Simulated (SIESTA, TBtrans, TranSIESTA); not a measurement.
# Transport through Ir(111) with the stacking steps -, part 2 of 2

Aim: how much does the transmission of Ir(111) with the stacking steps - hang on the level of theory, and what does each level cost? The current runs along the third cell vector; the first and last atoms are layers of the leads.

SIESTA 5.4.2, TranSIESTA 5.4.2 and TBtrans 5.4.2; PBE, numerical atomic orbitals (DZP), PseudoDojo norm-conserving files converted to PSML; other levels are named step by step (the session's first sound run).

So far, transmission at the Fermi level: step 4 (transmission at zero bias, case PBE, DZP) 1.37; step 6 (case basis SZ) 1.54; step 8 (case periodic cell) 1.37; step 10 (LDA PseudoDojo norm-conserving, case functional LDA) 1.37.

## (11) Self-consistent junction, 0 V, case basis SZP

This step: PBE, numerical atomic orbitals (SZP), PseudoDojo norm-conserving files converted to PSML; open system by non-equilibrium Green functions (TranSIESTA 5.4.2).

Changed here: basis SZP. A smaller basis is cheaper as a rule and a larger one more complete; the conductance shows what that is worth. The electrode was run again at this level first.

Input file DEV.fdf:

```
SystemLabel DEV
NumberOfAtoms 14
NumberOfSpecies 1
%block ChemicalSpeciesLabel
  1 77 Ir
%endblock ChemicalSpeciesLabel
LatticeConstant 1.0 Ang
%block LatticeVectors
  2.736503 0.000000 0.000000
  1.368252 2.369881 0.000000
  0.000000 0.000000 31.280838
%endblock LatticeVectors
AtomicCoordinatesFormat Ang
%block AtomicCoordinatesAndAtomicSpecies
  0.000000 0.000000 1.117173 1
  1.368252 0.789960 3.351518 1
  2.736503 1.579921 5.585864 1
  0.000000 0.000000 7.820209 1
  1.368252 0.789960 10.054555 1
  2.736503 1.579921 12.288900 1
  1.368252 0.789960 14.523246 1
  2.736503 1.579921 16.757592 1
  0.000000 0.000000 18.991937 1
  1.368252 0.789960 21.226283 1
  2.736503 1.579921 23.460628 1
  0.000000 0.000000 25.694974 1
  1.368252 0.789960 27.929319 1
  2.736503 1.579921 30.163665 1
%endblock AtomicCoordinatesAndAtomicSpecies
XC.Functional GGA
XC.Authors PBE
PAO.BasisSize SZP
PAO.EnergyShift 0.01 Ry
PAO.SplitNorm 0.15
Mesh.Cutoff 300 Ry
ElectronicTemperature 300 K
Spin non-polarized
MaxSCFIterations 200
SCF.MustConverge true
SCF.DM.Tolerance 0.002
SCF.H.Tolerance 0.03 eV
TS.SCF.DM.Tolerance 0.0001
TS.SCF.H.Tolerance 2.205e-04 Ry
SCF.Mixer.Method Pulay
SCF.Mixer.Weight 0.05
SCF.Mixer.History 10
WriteMullikenPop 1
%block kgrid.MonkhorstPack
  10 0 0 0.0
  0 10 0 0.0
  0 0 2 0.0
%endblock kgrid.MonkhorstPack
%block TS.Elecs
  Left
  Right
%endblock TS.Elecs
%block TS.Elec.Left
  HS ELEC.TSHS
  DM-init bulk
  chemical-potential Left
  semi-inf-direction -A3
  electrode-position 1
  bulk true
  Eta 0.0001 eV
  Out-of-core true
  tbt.Out-of-core false
%endblock TS.Elec.Left
%block TS.Elec.Right
  HS ELEC.TSHS
  DM-init bulk
  chemical-potential Right
  semi-inf-direction +A3
  electrode-position end -1
  bulk true
  Eta 0.0001 eV
  Out-of-core true
  tbt.Out-of-core false
%endblock TS.Elec.Right
%block TS.ChemPots
  Left
  Right
%endblock TS.ChemPots
%block TS.ChemPot.Left
  mu V/2
  contour.eq
    begin
      C-Left
      T-Left
    end
%endblock TS.ChemPot.Left
%block TS.Contour.C-Left
  part circle
  from -120.0 eV + V/2 to -10 kT + V/2
  points 40
  method g-legendre
%endblock TS.Contour.C-Left
%block TS.Contour.T-Left
  part tail
  from prev to inf
  points 10
  method g-fermi
%endblock TS.Contour.T-Left
%block TS.ChemPot.Right
  mu -V/2
  contour.eq
    begin
      C-Right
      T-Right
    end
%endblock TS.ChemPot.Right
%block TS.Contour.C-Right
  part circle
  from -120.0 eV - V/2 to -10 kT - V/2
  points 40
  method g-legendre
%endblock TS.Contour.C-Right
%block TS.Contour.T-Right
  part tail
  from prev to inf
  points 10
  method g-fermi
%endblock TS.Contour.T-Right
TS.Elecs.Neglect.Principal true
TS.Contours.Eq.Pole 2.5 eV
%block TS.Contours.nEq
  neq
%endblock TS.Contours.nEq
%block TS.Contour.nEq.neq
  part line
  from -|V|/2 - 5 kT to |V|/2 + 5 kT
  delta 0.02 eV
  method mid-rule
%endblock TS.Contour.nEq.neq
Diag.ParallelOverK true
SaveElectrostaticPotential true
DM.UseSaveDM true
SolutionMethod transiesta
TS.Voltage 0 eV
TS.SCF.dQ.Converge false
TS.Contours.nEq.Eta 0.005 eV
```

The run is started by

```bash
> OMP_NUM_THREADS=1 mpirun -n 4 siesta DEV.fdf > szp.scf0.out
```

Elapsed: 44 s, on 4 MPI ranks of Arm Neoverse V2, shared host; peak memory 0.81 GiB.

The open region is not held to a fixed charge; it ends 5.3e-4 electron over neutrality, which is small.

## (12) Transmission at zero bias, case basis SZP

This step: PBE, numerical atomic orbitals (SZP), PseudoDojo norm-conserving files converted to PSML; open system by non-equilibrium Green functions (TBtrans 5.4.2).

Input file TBT.fdf:

```
TS.Voltage 0 eV
%block TBT.k
  18 0 0 0.0
  0 18 0 0.0
  0 0 1 0.0
%endblock TBT.k
%block TBT.Contour.line
  from -1.02 eV to 1.02 eV
  delta 0.04 eV
  method mid-rule
%endblock TBT.Contour.line
TBT.T.Bulk true
TBT.DOS.Gf true
TBT.T.Eig 0
TBT.Elecs.Eta 0.0001 eV
%include DEV.fdf
```

The run is started by

```bash
> OMP_NUM_THREADS=1 mpirun -n 4 tbtrans TBT.fdf > szp.tbt0.out
```

The job ended after 19 s (4 MPI ranks; peak memory 0.21 GiB).

One spin. Table of transmission by energy, zero at the Fermi level:

energy (eV), transmission and a bar from the least value:
```
   -1.000       1.03 #########
   -0.920       1.06 ##########
   -0.880       1.07 ###########
   -0.800       1.06 ##########
   -0.720       1.12 #############
   -0.640       1.18 ###############
   -0.600       1.15 ##############
   -0.520       1.13 #############
   -0.440       1.15 ##############
   -0.360       1.13 #############
   -0.320       1.12 #############
   -0.240       1.12 #############
   -0.160       1.12 #############
   -0.120       1.14 ##############
   -0.040       1.29 ####################
    0.000       1.35 #######################
    0.040       1.36 #######################
    0.120       1.39 ########################
    0.160       1.43 ##########################
    0.240       1.38 ########################
    0.320       1.41 #########################
    0.360       1.44 ###########################
    0.440       1.52 ##############################
    0.520       1.48 ############################
    0.600       1.34 ######################
    0.640       1.46 ###########################
    0.720       1.38 ########################
    0.800       1.22 #################
    0.880       1.06 ##########
    0.920       0.96 ######
    1.000       0.82
```

The conductance is 1.33 G0, 1.8 % under that of the case PBE, DZP. Per area that is a resistance of 6.3e-4 Ω µm², or 0.124 fΩ m² once the contact resistance of the lead's 1.653 channels (thermal mean) is taken off.

## (13) The ladder of levels

This step: transmission of one junction over levels of basis, functional and code, with cost (SIESTA post-processed).

The levels are set side by side. They share one geometry, unless a row names other leads, so they differ by the settings that each row names.

Times from shared hosts. Ladder, by row:

| level | program | T at E_F, sum over listed spins | conductance (G0) | r.m.s. of T(E) from the first row | core-minutes, all zero-bias steps |
| --- | --- | --- | --- | --- | --- |
| PBE, DZP | TBtrans | 1.369 | 1.352 | 0 | 10.86 |
| basis SZ | TBtrans | 1.537 | 1.526 | 0.4909 | 2.45 |
| periodic cell | TBtrans | 1.366 | 1.352 | 0.003172 | 8.62 |
| functional LDA | TBtrans | 1.373 | 1.356 | 0.01516 | 10.28 |
| basis SZP | TBtrans | 1.346 | 1.328 | 0.03113 | 4.56 |

1e-10 stands for smaller values and for energies where a level's lead has no channel. Transmission against energy, zero at the Fermi level:

| energy (eV) | PBE, DZP | basis SZ | periodic cell | functional LDA | basis SZP |
| --- | --- | --- | --- | --- | --- |
| -1.000 | 0.991 | 1.88 | 0.989 | 0.992 | 1.03 |
| -0.920 | 1.05 | 1.89 | 1.05 | 1.06 | 1.06 |
| -0.800 | 1.07 | 1.85 | 1.07 | 1.07 | 1.06 |
| -0.720 | 1.15 | 1.85 | 1.15 | 1.15 | 1.12 |
| -0.600 | 1.17 | 1.67 | 1.17 | 1.16 | 1.15 |
| -0.560 | 1.20 | 1.66 | 1.20 | 1.20 | 1.16 |
| -0.520 | 1.15 | 1.57 | 1.15 | 1.14 | 1.13 |
| -0.400 | 1.19 | 1.42 | 1.18 | 1.19 | 1.17 |
| -0.320 | 1.12 | 1.54 | 1.12 | 1.13 | 1.12 |
| -0.200 | 1.14 | 1.57 | 1.14 | 1.14 | 1.12 |
| -0.120 | 1.17 | 1.58 | 1.17 | 1.20 | 1.14 |
| 0.000 | 1.37 | 1.54 | 1.37 | 1.37 | 1.35 |
| 0.120 | 1.41 | 1.43 | 1.41 | 1.41 | 1.39 |
| 0.200 | 1.42 | 1.41 | 1.42 | 1.43 | 1.40 |
| 0.320 | 1.42 | 1.36 | 1.42 | 1.46 | 1.41 |
| 0.400 | 1.55 | 1.22 | 1.55 | 1.54 | 1.52 |
| 0.440 | 1.61 | 1.18 | 1.61 | 1.61 | 1.52 |
| 0.480 | 1.58 | 1.04 | 1.59 | 1.58 | 1.52 |
| 0.600 | 1.35 | 0.900 | 1.35 | 1.36 | 1.34 |
| 0.640 | 1.48 | 0.824 | 1.48 | 1.48 | 1.46 |
| 0.720 | 1.34 | 0.715 | 1.35 | 1.40 | 1.38 |
| 0.800 | 1.19 | 0.664 | 1.20 | 1.22 | 1.22 |
| 0.880 | 1.05 | 0.616 | 1.05 | 1.05 | 1.06 |
| 1.000 | 0.796 | 0.486 | 0.803 | 0.809 | 0.816 |

## (14) The electrode run with other settings

This step: PBE, numerical atomic orbitals (DZP), PseudoDojo norm-conserving files converted to PSML; periodic bulk run (SIESTA 5.4.2).

System of this step: principal layer of the lead. The cell holds 3 atoms: 3 Ir. Its edges and angles: a = 2.737 Å, b = 2.737 Å, c = 6.703 Å, α = 90.0°, β = 90.0°, γ = 60.0°. The structure's axis is c.

Input file ELEC.fdf:

```
SystemLabel ELEC
NumberOfAtoms 3
NumberOfSpecies 1
%block ChemicalSpeciesLabel
  1 77 Ir
%endblock ChemicalSpeciesLabel
LatticeConstant 1.0 Ang
%block LatticeVectors
  2.736503 0.000000 0.000000
  1.368252 2.369881 0.000000
  0.000000 0.000000 6.703037
%endblock LatticeVectors
AtomicCoordinatesFormat Ang
%block AtomicCoordinatesAndAtomicSpecies
  0.000000 0.000000 1.117173 1
  1.368252 0.789960 3.351518 1
  2.736503 1.579921 5.585864 1
%endblock AtomicCoordinatesAndAtomicSpecies
XC.Functional GGA
XC.Authors PBE
PAO.BasisSize DZP
PAO.EnergyShift 0.01 Ry
PAO.SplitNorm 0.15
Mesh.Cutoff 20 Ry
ElectronicTemperature 300 K
Spin non-polarized
MaxSCFIterations 100
SCF.MustConverge true
SCF.DM.Tolerance 0.0001
SCF.H.Tolerance 0.001 eV
SCF.Mixer.Method Pulay
SCF.Mixer.Weight 0.05
SCF.Mixer.History 10
WriteMullikenPop 1
%block kgrid.MonkhorstPack
  10 0 0 0.0
  0 10 0 0.0
  0 0 14 0.0
%endblock kgrid.MonkhorstPack
Diag.ParallelOverK true
TS.HS.Save true
TS.DE.Save true
```

The run is started by

```bash
> OMP_NUM_THREADS=1 mpirun -n 4 siesta ELEC.fdf > dzp.v0.lead.out
```

Run time: 11 s. Hardware: 4 MPI ranks; peak memory 0.6 GiB.

The run finished. A setting was moved off its sound value on purpose, so it serves as a test and not as the result.

The fault put into the input: a real-space mesh far too coarse (mesh = 20).

The mesh can't hold the hard parts of the density, so energies and potentials ripple from atom to atom; 250 to 300 Ry serves these files.

## (15) The junction at zero bias, case mesh cutoff 20 Ry

This step: PBE, numerical atomic orbitals (DZP), PseudoDojo norm-conserving files converted to PSML; open system by non-equilibrium Green functions (TranSIESTA 5.4.2).

System of this step: Ir(111) with the stacking steps -. The cell holds 14 atoms: 14 Ir. Cell: a = 2.737 Å, b = 2.737 Å, c = 31.281 Å, α = 90.0°, β = 90.0°, γ = 60.0°. Regions: left electrode layer, 3 atoms (3 Ir); scattering region, 8 atoms (8 Ir); right electrode layer, 3 atoms (3 Ir). The structure's axis is c.

Changed here: mesh cutoff 20 Ry. The electrode was run again at this level first.

Changes to DEV.fdf since step 11:

```diff
@@ -31,9 +31,9 @@
 XC.Authors PBE
-PAO.BasisSize SZP
+PAO.BasisSize DZP
 PAO.EnergyShift 0.01 Ry
 PAO.SplitNorm 0.15
-Mesh.Cutoff 300 Ry
+Mesh.Cutoff 20 Ry
 ElectronicTemperature 300 K
 Spin non-polarized
-MaxSCFIterations 200
+MaxSCFIterations 100
 SCF.MustConverge true
```

The run is started by

```bash
> OMP_NUM_THREADS=1 mpirun -n 4 siesta DEV.fdf > dzp.v0.scf0.out
```

It took 1.9 min on 4 MPI ranks; peak memory 0.76 GiB.

The run finished; it serves as a test, and its numbers are not taken as the result.

Side by side:

| quantity | this run | sound run | difference |
| --- | --- | --- | --- |
| excess charge of the open region (e) | -0.0442 | 9.250e-4 | -0.0451 |

One result that differs is the excess charge of the open region, -0.0442 e against 9.3e-4 e.

## (16) Transmission at zero bias, case mesh cutoff 20 Ry

This step: PBE, numerical atomic orbitals (DZP), PseudoDojo norm-conserving files converted to PSML; open system by non-equilibrium Green functions (TBtrans 5.4.2).

TBT.fdf is that of step 12.

The run is started by

```bash
> OMP_NUM_THREADS=1 mpirun -n 4 tbtrans TBT.fdf > dzp.v0.tbt0.out
```

Wall time 44 s (4 MPI ranks); peak memory 0.21 GiB.

The run finished; it serves as a test, and its numbers are not taken as the result.

The two runs compared:

| quantity | this run | sound run | difference |
| --- | --- | --- | --- |
| transmission at the Fermi level | 0.36264 | 1.3685 | -1.01 |
| open channels of the lead | 0.89425 | 1.6903 | -0.796 |
| conductance (G₀) | 0.37467 | 1.3524 | -0.978 |
| conductance per area (S/m²) | 4.476e14 | 1.616e15 | -1.2e15 |

One result that differs is the transmission at the Fermi level, 0.363 against 1.37.

## (17) Outcome

```json
{
 "conductance, PBE, DZP": "1.35 G₀",
 "conductance, basis SZ": "1.53 G₀",
 "conductance, periodic cell": "1.35 G₀",
 "conductance, functional LDA": "1.36 G₀",
 "conductance, basis SZP": "1.33 G₀"
}
```

What this shows: The conductance is 1.35 G0 by PBE, DZP and spans 1.33 (basis SZP) to 1.53 G0 (basis SZ) over the 5 levels of the ladder counted here; side tests aren't counted. So the choice moves it by 15 %; the share of each level's own lead channels that is reflected runs from 18 to 20 %. In the case PBE, DZP the junction passes 82 % of what the lead's channels allow. Among rungs that give a conductance the cost spans 2.5 to 11 core-minutes on shared hosts, where costs within about 30 % count as alike and the number of cycles enters too; among the ladder's rungs the cheapest within 10 % of the conductance by PBE, DZP is basis SZP, a match at the Fermi level that need not hold over the whole curve. The geometry stands as built, unrelaxed. The transverse mesh and the energy step were not refined, so the conductance is not shown to be converged. TranSIESTA warns that the electrodes have fewer than the 20 k-points along the current that it recommends. Spin-orbit coupling is left out. Of the session's 19 records, 4 are not shown: repeated electrode runs and relaxations, cycles of the same form as earlier ones, some side tests of settings, or summaries that rest on unsound runs.

[Logs are printed without paths, hosts, clocks, repeated set-up lines and the standing remarks that a program may print on its own settings, such as how far it seeks lower states.]

[Hosts, paths, dates, database ids (printed as entryN), source tags and the programs' standing remarks are cut or masked in the printed files.]
